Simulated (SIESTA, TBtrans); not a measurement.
# Green-function transport: 5 atomic layers of CdS(001), S-terminated, between Ag(100) leads (relaxed at zero bias, lead layers held), first of a series, part 2 of 4

Aim: the trend of the conductance over a series that starts from 5 atomic layers of CdS(001), S-terminated, between Ag(100) leads (relaxed at zero bias, lead layers held). The current runs along the third cell vector; the first and last atoms are layers of the leads.

SIESTA 5.4.2 and TBtrans 5.4.2; PBE, numerical atomic orbitals (DZP), PseudoDojo norm-conserving files converted to PSML; Green functions with half-infinite leads (the session's first sound run).

So far. Step 2 (Relaxation with the leads held): The path lists 4 of the run's 5 geometries; the energy of the last one is missing from the table. From the first geometry to the last the energy changes by -0.259 eV.

**3. One principal layer of the lead**

This step: PBE, numerical atomic orbitals (DZP), PseudoDojo norm-conserving files converted to PSML; periodic bulk run (SIESTA 5.4.2).

System of this step: principal layer of the lead. The cell holds 8 atoms: 8 Ag. Its edges and angles: a = 4.150 Å, b = 4.150 Å, c = 8.300 Å, α = 90.0°, β = 90.0°, γ = 90.0°. The structure's axis is c.

The half-infinite leads enter through self-energies, which come from the Hamiltonian of one bulk principal layer. This run also gives the lead's Fermi level, to which the junction is matched.

The input, ELEC.fdf:

```
SystemLabel ELEC
NumberOfAtoms 8
NumberOfSpecies 3
%block ChemicalSpeciesLabel
  1 47 Ag
  2 16 S
  3 48 Cd
%endblock ChemicalSpeciesLabel
LatticeConstant 1.0 Ang
%block LatticeVectors
  4.150000 0.000000 0.000000
  0.000000 4.150000 0.000000
  0.000000 0.000000 8.300000
%endblock LatticeVectors
AtomicCoordinatesFormat Ang
%block AtomicCoordinatesAndAtomicSpecies
  0.000000 0.000000 1.037500 1
  2.075000 2.075000 1.037500 1
  2.075000 0.000000 3.112500 1
  0.000000 2.075000 3.112500 1
  0.000000 0.000000 5.187500 1
  2.075000 2.075000 5.187500 1
  2.075000 0.000000 7.262500 1
  0.000000 2.075000 7.262500 1
%endblock AtomicCoordinatesAndAtomicSpecies
XC.Functional GGA
XC.Authors PBE
PAO.BasisSize DZP
PAO.EnergyShift 0.01 Ry
PAO.SplitNorm 0.15
Mesh.Cutoff 300 Ry
ElectronicTemperature 300 K
Spin non-polarized
MaxSCFIterations 200
SCF.MustConverge true
SCF.DM.Tolerance 0.0001
SCF.H.Tolerance 0.001 eV
SCF.Mixer.Method Pulay
SCF.Mixer.Weight 0.05
SCF.Mixer.History 10
WriteMullikenPop 1
%block kgrid.MonkhorstPack
  6 0 0 0.0
  0 6 0 0.0
  0 0 12 0.0
%endblock kgrid.MonkhorstPack
Diag.ParallelOverK true
TS.HS.Save true
TS.DE.Save true
```

Command:

```
> OMP_NUM_THREADS=1 mpirun -n 4 siesta ELEC.fdf > s0.lead.out
```

The log of the run:

```text
[set-up: chosen lines alone; mixer, timer, moment and ruler lines and repeats of a warning are left out throughout]
                           *  WELCOME TO SIESTA  *
reinit: Reading from file ELEC.fdf
reinit: System Label: ELEC
Semicore shell(s) with  8 electrons included in the valence for Ag
Semicore shell(s) with  8 electrons included in the valence for Cd
%block PAO.Basis                 # Define Basis set
# WARNING: This information might be incomplete!
Ag                    5                    # Species label, number of l-shells
 n=4   0   1                         # n, l, Nzeta
   2.481
   1.000
 n=5   0   2                         # n, l, Nzeta
   6.899      5.057
   1.000      1.000
 n=4   1   1                         # n, l, Nzeta
   2.799
   1.000
 n=5   1   1                         # n, l, Nzeta
   6.899
   1.000
 n=4   2   2                         # n, l, Nzeta
   4.369      2.859
   1.000      1.000
S                     2                    # Species label, number of l-shells
 n=3   0   2                         # n, l, Nzeta
   4.449      3.085
   1.000      1.000
 n=3   1   2 P   1                   # n, l, Nzeta, Polarization, NzetaPol
   5.501      3.851
   1.000      1.000
Cd                    5                    # Species label, number of l-shells
 n=4   0   1                         # n, l, Nzeta
   2.393
   1.000
 n=5   0   2                         # n, l, Nzeta
   6.588      4.810
   1.000      1.000
 n=4   1   1                         # n, l, Nzeta
   2.689
   1.000
 n=5   1   1                         # n, l, Nzeta
   6.588
   1.000
 n=4   2   2                         # n, l, Nzeta
   3.960      2.575
   1.000      1.000
%endblock PAO.Basis
siesta: System type = bulk
initatomlists: Number of atoms, orbitals, and projectors:      8   152   144
redata: Spin configuration                          = none
redata: Mesh Cutoff                                 =   300.0000 Ry
redata: Max. number of SCF Iter                     =      200
Total number of electrons:   152.000000
siesta: k-grid: Number of k-points = 240
Attempting to read DM from file... Failed...
InitMesh: MESH = 48 x 48 x 90 = 207360
InitMesh: Mesh cutoff (required, used) =   300.000   324.961 Ry
[...]
iscf     Eharris(eV)        E_KS(eV)     FreeEng(eV)     dDmax    Ef(eV) dHmax(eV)
   scf:    1   -33626.765967   -33702.367966   -33702.377704  1.337438 -0.231572 13.179161
   scf:    2   -33720.193649   -33711.501987   -33711.512047  0.179377 -0.526206 11.363731
   scf:    3   -33748.043763   -33737.054961   -33737.061456  0.850529 -1.933627  0.555335
   scf:    4   -33736.408121   -33736.864621   -33736.870431  0.087527 -2.103785  1.002022
   scf:    5   -33737.217442   -33737.090571   -33737.097038  0.108393 -2.141066  0.178286
   scf:    6   -33737.091819   -33737.094392   -33737.100809  0.011917 -2.100508  0.074583
   scf:    7   -33737.095800   -33737.095523   -33737.101974  0.007305 -2.106330  0.007786
mix: Pulay -- inversion failed, > SVD [rank/size] 3 / 6
   scf:    8   -33737.095525   -33737.095524   -33737.101975  0.000057 -2.106058  0.007202
   scf:    9   -33737.095533   -33737.095528   -33737.101979  0.000145 -2.106015  0.005878
   scf:   10   -33737.095534   -33737.095531   -33737.101982  0.000119 -2.105980  0.004802
   scf:   11   -33737.095536   -33737.095534   -33737.101984  0.000097 -2.105953  0.003923
   scf:   12   -33737.095537   -33737.095535   -33737.101985  0.000100 -2.105977  0.003268
   scf:   13   -33737.095541   -33737.095539   -33737.101987  0.000335 -2.105829  0.000022
   scf:   14   -33737.095539   -33737.095539   -33737.101987  0.000000 -2.105829  0.000021
SCF Convergence by DM+H criterion
max |DM_out - DM_in|         :     0.0000002941
max |H_out - H_in|      (eV) :     0.0000211428
SCF cycle converged after 14 iterations
[...]
siesta: E_KS(eV) =           -33737.0955
[...]
Max    0.000479    constrained
[...]
siesta: Final energy (eV):
siesta:  Band Struct. =   -4818.943454
siesta:       Kinetic =   11528.622797
siesta:       Hartree =    7948.866836
siesta:         Edftu =       0.000000
siesta:       Eso     =       0.000000
siesta:    Ext. field =       0.000000
siesta:         Exch. =   -4763.548441
siesta:         Corr. =    -275.729129
siesta:     Bulk bias =       0.000000
siesta:   Exch.-corr. =   -5039.277570
siesta:  Ion-electron =  -28027.602796
siesta:       Ion-ion =  -20147.704806
siesta:       Ekinion =       0.000000
siesta: D3 dispersion =       0.000000
siesta:         Total =  -33737.095539
siesta:         Fermi =      -2.105829
[...]
WARNING: BASIS_ENTHALPY and BASIS_HARRIS_ENTHALPY files are deprecated. They will be removed in future releases.
[...]
Mulliken Atomic Populations:
Atom #   charge [q] valence [e]  Species
     1    -0.000000   19.000000  Ag
     2     0.000000   19.000000  Ag
     3    -0.000000   19.000000  Ag
     4     0.000000   19.000000  Ag
     5    -0.000000   19.000000  Ag
     6     0.000000   19.000000  Ag
     7    -0.000000   19.000000  Ag
     8     0.000000   19.000000  Ag
--------------------
 Total     0.000000
[...]
Job completed
Job completed
```

Run time: 22 s. Hardware: 4 MPI ranks of Intel Xeon Gold 6455B (Sapphire Rapids), shared host; peak memory 0.85 GiB.

This step gave:

| Quantity | Value |
| --- | --- |
| free energy | -33737.1020 eV |
| Fermi energy | -2.106 eV |
| orbitals | 152 |
| largest coupling past the next principal layer | 0 eV |

SIESTA lists orbital radii in bohr. The longest on the lead's atoms, 6.90 bohr, is 3.65 Å, so two such orbitals overlap up to 7.30 Å; the nearest atoms of layers two apart are 10.58 Å apart. The projectors of the pseudopotentials let the Hamiltonian reach a little farther than the overlap.

A principal layer may touch only the next one. The stored Hamiltonian has no element past the next layer.

**4. Self-consistent junction, 0 V, 31 atoms, case layers 5**

This step: PBE, numerical atomic orbitals (DZP), PseudoDojo norm-conserving files converted to PSML; periodic run of the junction (SIESTA 5.4.2).

System of this step: 5 atomic layers of CdS(001), S-terminated, between Ag(100) leads as built, then relaxed. The cell holds 31 atoms: 26 Ag, 3 S and 2 Cd. Cell: a = 4.150 Å, b = 4.150 Å, c = 33.970 Å, α = 90.0°, β = 90.0°, γ = 90.0°. Regions: left electrode layer, 8 atoms (8 Ag); scattering region, 15 atoms (10 Ag, 3 S and 2 Cd); right electrode layer, 8 atoms (8 Ag). The structure's axis is c.

The junction runs as a periodic cell, and its Hamiltonian is saved for the transmission.

The input, DEV.fdf:

```
SystemLabel DEV
NumberOfAtoms 31
NumberOfSpecies 3
%block ChemicalSpeciesLabel
  1 47 Ag
  2 16 S
  3 48 Cd
%endblock ChemicalSpeciesLabel
LatticeConstant 1.0 Ang
%block LatticeVectors
  4.150000 0.000000 0.000000
  0.000000 4.150000 0.000000
  0.000000 0.000000 33.970360
%endblock LatticeVectors
AtomicCoordinatesFormat Ang
%block AtomicCoordinatesAndAtomicSpecies
  0.000000 0.000000 1.037500 1
  2.075000 2.075000 1.037500 1
  2.075000 0.000000 3.112500 1
  0.000000 2.075000 3.112500 1
  0.000000 0.000000 5.187500 1
  2.075000 2.075000 5.187500 1
  2.075000 0.000000 7.262500 1
  0.000000 2.075000 7.262500 1
  -0.000000 -0.000000 9.286349 1
  2.075000 2.075000 9.300176 1
  2.075000 0.000000 11.270315 1
  0.000000 2.075000 11.441017 1
  -0.000000 0.000000 13.052610 2
  2.075000 0.000000 14.529160 3
  2.075000 2.075000 15.948256 2
  0.000000 2.075000 17.363878 3
  0.000000 0.000000 18.842721 2
  2.075000 -0.000000 20.453989 1
  0.000000 2.075000 20.622319 1
  0.000000 0.000000 22.611972 1
  2.075000 2.075000 22.598406 1
  2.075000 0.000000 24.646539 1
  0.000000 2.075000 24.647233 1
  0.000000 0.000000 26.707860 1
  2.075000 2.075000 26.707860 1
  2.075000 0.000000 28.782860 1
  0.000000 2.075000 28.782860 1
  0.000000 0.000000 30.857860 1
  2.075000 2.075000 30.857860 1
  2.075000 0.000000 32.932860 1
  0.000000 2.075000 32.932860 1
%endblock AtomicCoordinatesAndAtomicSpecies
XC.Functional GGA
XC.Authors PBE
PAO.BasisSize DZP
PAO.EnergyShift 0.01 Ry
PAO.SplitNorm 0.15
Mesh.Cutoff 300 Ry
ElectronicTemperature 300 K
Spin non-polarized
MaxSCFIterations 200
SCF.MustConverge true
SCF.DM.Tolerance 0.0001
SCF.H.Tolerance 0.001 eV
SCF.Mixer.Method Pulay
SCF.Mixer.Weight 0.05
SCF.Mixer.History 10
WriteMullikenPop 1
%block kgrid.MonkhorstPack
  6 0 0 0.0
  0 6 0 0.0
  0 0 2 0.0
%endblock kgrid.MonkhorstPack
%block TS.Elecs
  Left
  Right
%endblock TS.Elecs
%block TS.Elec.Left
  HS ELEC.TSHS
  DM-init bulk
  chemical-potential Left
  semi-inf-direction -A3
  electrode-position 1
  bulk true
  Eta 0.0001 eV
  Out-of-core true
  tbt.Out-of-core false
%endblock TS.Elec.Left
%block TS.Elec.Right
  HS ELEC.TSHS
  DM-init bulk
  chemical-potential Right
  semi-inf-direction +A3
  electrode-position end -1
  bulk true
  Eta 0.0001 eV
  Out-of-core true
  tbt.Out-of-core false
%endblock TS.Elec.Right
%block TS.ChemPots
  Left
  Right
%endblock TS.ChemPots
%block TS.ChemPot.Left
  mu V/2
  contour.eq
    begin
      C-Left
      T-Left
    end
%endblock TS.ChemPot.Left
%block TS.Contour.C-Left
  part circle
  from -130.0 eV + V/2 to -10 kT + V/2
  points 40
  method g-legendre
%endblock TS.Contour.C-Left
%block TS.Contour.T-Left
  part tail
  from prev to inf
  points 10
  method g-fermi
%endblock TS.Contour.T-Left
%block TS.ChemPot.Right
  mu -V/2
  contour.eq
    begin
      C-Right
      T-Right
    end
%endblock TS.ChemPot.Right
%block TS.Contour.C-Right
  part circle
  from -130.0 eV - V/2 to -10 kT - V/2
  points 40
  method g-legendre
%endblock TS.Contour.C-Right
%block TS.Contour.T-Right
  part tail
  from prev to inf
  points 10
  method g-fermi
%endblock TS.Contour.T-Right
TS.Elecs.Neglect.Principal true
TS.Contours.Eq.Pole 2.5 eV
%block TS.Contours.nEq
  neq
%endblock TS.Contours.nEq
%block TS.Contour.nEq.neq
  part line
  from -|V|/2 - 5 kT to |V|/2 + 5 kT
  delta 0.02 eV
  method mid-rule
%endblock TS.Contour.nEq.neq
Diag.ParallelOverK true
SaveElectrostaticPotential true
DM.UseSaveDM true
SolutionMethod diagon
TS.HS.Save true
```

Command:

```
> OMP_NUM_THREADS=1 mpirun -n 4 siesta DEV.fdf > s0.scf0.out
```

The log of the run:

```text
[set-up: chosen lines alone; mixer, timer, moment and ruler lines and repeats of a warning are left out throughout]
                           *  WELCOME TO SIESTA  *
reinit: Reading from file DEV.fdf
reinit: System Label: DEV
Semicore shell(s) with  8 electrons included in the valence for Ag
Semicore shell(s) with  8 electrons included in the valence for Cd
# WARNING: This information might be incomplete!
siesta: System type = bulk
initatomlists: Number of atoms, orbitals, and projectors:     31   571   558
redata: Spin configuration                          = none
redata: Mesh Cutoff                                 =   300.0000 Ry
redata: Max. number of SCF Iter                     =      200
Total number of electrons:   552.000000
siesta: k-grid: Number of k-points = 46
Attempting to read DM from file... Failed...
InitMesh: MESH = 48 x 48 x 360 = 829440
InitMesh: Mesh cutoff (required, used) =   300.000   310.389 Ry
[...]
iscf     Eharris(eV)        E_KS(eV)     FreeEng(eV)     dDmax    Ef(eV) dHmax(eV)
   scf:    1  -119504.067383  -119900.190106  -119900.213795  1.541759 -0.448112 53.547149
   scf:    2  -118410.332579  -119535.301061  -119535.335183  0.629897 -0.955050126.281706
   scf:    3  -119918.118707  -119997.841145  -119997.866116  0.481947 -0.934394 26.061976
   scf:    4  -120058.720791  -120031.324494  -120031.340474  0.204711 -1.270526 16.968212
   scf:    5  -120040.432260  -120039.506920  -120039.520333  0.080122 -1.393436 18.848622
   scf:    6  -120103.076805  -120077.936956  -120077.950855  0.370546 -1.958449 10.038170
   scf:    7  -120088.040209  -120085.603520  -120085.617475  0.248392 -2.262484  5.892656
   scf:    8  -120086.577671  -120086.206493  -120086.220511  0.020786 -2.245858  2.447060
   scf:    9  -120085.814184  -120086.277923  -120086.291605  0.031777 -2.211325  2.679814
   scf:   10  -120086.468809  -120086.397586  -120086.411429  0.008262 -2.236571  1.282942
   scf:   11  -120086.249275  -120086.380650  -120086.395321  0.018140 -2.285681  0.756183
   scf:   12  -120086.468596  -120086.434164  -120086.448459  0.015994 -2.283243  0.557039
   scf:   13  -120086.430591  -120086.443746  -120086.457646  0.015962 -2.284162  0.480026
   scf:   14  -120086.446337  -120086.448053  -120086.461953  0.007031 -2.301200  0.262562
   scf:   15  -120086.452249  -120086.450905  -120086.464863  0.003062 -2.310728  0.078451
   scf:   16  -120086.451122  -120086.451095  -120086.465055  0.000476 -2.312382  0.028298
   scf:   17  -120086.451258  -120086.451182  -120086.465131  0.000988 -2.313637  0.032012
   scf:   18  -120086.451353  -120086.451276  -120086.465207  0.001257 -2.315803  0.016118
   scf:   19  -120086.451307  -120086.451292  -120086.465220  0.000352 -2.316598  0.008224
   scf:   20  -120086.451319  -120086.451307  -120086.465229  0.000412 -2.317360  0.003762
   scf:   21  -120086.451313  -120086.451310  -120086.465231  0.000254 -2.317887  0.002584
   scf:   22  -120086.451311  -120086.451311  -120086.465231  0.000057 -2.317940  0.001694
   scf:   23  -120086.451311  -120086.451311  -120086.465231  0.000026 -2.318001  0.001275
   scf:   24  -120086.451312  -120086.451311  -120086.465232  0.000036 -2.318026  0.000832
SCF Convergence by DM+H criterion
max |DM_out - DM_in|         :     0.0000359574
max |H_out - H_in|      (eV) :     0.0008317445
SCF cycle converged after 24 iterations
[...]
siesta: E_KS(eV) =          -120086.4513
[...]
Max    0.126732    constrained
[...]
siesta: Final energy (eV):
siesta:  Band Struct. =  -17380.761579
siesta:       Kinetic =   41156.041947
siesta:       Hartree =   76921.322127
siesta:         Edftu =       0.000000
siesta:       Eso     =       0.000000
siesta:    Ext. field =       0.000000
siesta:         Exch. =  -16969.056752
siesta:         Corr. =    -990.385515
siesta:     Bulk bias =       0.000000
siesta:   Exch.-corr. =  -17959.442267
siesta:  Ion-electron = -197270.846019
siesta:       Ion-ion =  -22933.527099
siesta:       Ekinion =       0.000000
siesta: D3 dispersion =       0.000000
siesta:         Total = -120086.451311
siesta:         Fermi =      -2.318026
siesta: Atomic forces (eV/Ang):
siesta:      1    0.000000   -0.000000    0.047058
siesta:      2    0.000000    0.000000    0.033190
siesta:      3    0.000000   -0.000000   -0.026636
siesta:      4   -0.000000    0.000000   -0.021720
siesta:      5   -0.000000    0.000000    0.040849
siesta:      6    0.000000    0.000000   -0.016667
siesta:      7   -0.000000    0.000000   -0.120071
siesta:      8   -0.000000    0.000000   -0.126732
siesta:      9    0.000000   -0.000000    0.082315
siesta:     10   -0.000000   -0.000000    0.007614
siesta:     11    0.000000   -0.000000   -0.023700
siesta:     12    0.000000    0.000000    0.063801
siesta:     13    0.000000   -0.000000   -0.110800
siesta:     14   -0.000000    0.000000   -0.036013
siesta:     15   -0.000000   -0.000000   -0.011132
siesta:     16    0.000000    0.000000    0.051211
siesta:     17    0.000000   -0.000000    0.107892
siesta:     18   -0.000000    0.000000   -0.054949
siesta:     19    0.000000    0.000000    0.040070
siesta:     20    0.000000    0.000000   -0.068990
siesta:     21   -0.000000    0.000000    0.000768
siesta:     22   -0.000000   -0.000000    0.076140
siesta:     23    0.000000   -0.000000    0.066765
siesta:     24   -0.000000   -0.000000   -0.008656
siesta:     25   -0.000000    0.000000    0.049331
siesta:     26    0.000000    0.000000    0.025434
siesta:     27    0.000000   -0.000000    0.030153
siesta:     28    0.000000   -0.000000   -0.046720
siesta:     29    0.000000    0.000000   -0.032837
siesta:     30    0.000000   -0.000000    0.001617
siesta:     31   -0.000000    0.000000   -0.003767
siesta: ----------------------------------------
siesta:    Tot    0.000000   -0.000000    0.014820
[...]
WARNING: BASIS_ENTHALPY and BASIS_HARRIS_ENTHALPY files are deprecated. They will be removed in future releases.
[...]
Mulliken Atomic Populations:
Atom #   charge [q] valence [e]  Species
     1    -0.001392   19.001392  Ag
     2     0.000811   18.999189  Ag
     3    -0.000919   19.000919  Ag
     4    -0.000619   19.000619  Ag
     5     0.002980   18.997020  Ag
     6     0.004119   18.995881  Ag
     7    -0.000758   19.000758  Ag
     8    -0.006349   19.006349  Ag
     9    -0.050154   19.050154  Ag
    10    -0.051891   19.051891  Ag
    11    -0.015316   19.015316  Ag
    12     0.075627   18.924373  Ag
    13    -0.156634    6.156634  S
    14     0.335094   19.664906  Cd
    15    -0.270523    6.270523  S
    16     0.335361   19.664639  Cd
    17    -0.156815    6.156815  S
    18     0.074651   18.925349  Ag
    19    -0.015839   19.015839  Ag
    20    -0.047961   19.047961  Ag
    21    -0.049889   19.049889  Ag
    22    -0.006977   19.006977  Ag
    23    -0.001321   19.001321  Ag
    24     0.001602   18.998398  Ag
    25     0.002719   18.997281  Ag
    26     0.000135   18.999865  Ag
    27    -0.000126   19.000126  Ag
    28    -0.001366   19.001366  Ag
    29     0.000854   18.999146  Ag
    30     0.000449   18.999551  Ag
    31     0.000447   18.999553  Ag
--------------------
 Total    -0.000000
[...]
Job completed
Job completed
```

Wall time 2.9 min (4 MPI ranks); peak memory 1.3 GiB.

This step gave:

```yaml
free_energy: -120086.4652 eV
fermi_energy: -2.318 eV
orbitals: 571
lead_step: -0.02251 eV
```

This run is periodic; the leads' self-energies come in only at the next step. Counted from each run's Fermi level, the end layer's on-site energies lie 0.023 eV from those of the bulk electrode, a small step on average.

(Continued in part 3 of 4.)

[Logs are printed without paths, hosts, clocks, repeated set-up lines and the standing remarks that a program may print on its own settings, such as how far it seeks lower states.]

[Hosts, paths, dates, database ids (printed as entryN), source tags and the programs' standing remarks are cut or masked in the printed files.]

[The hand estimate by Mott's formula is printed only where it lies within 25 % of the full integral.]
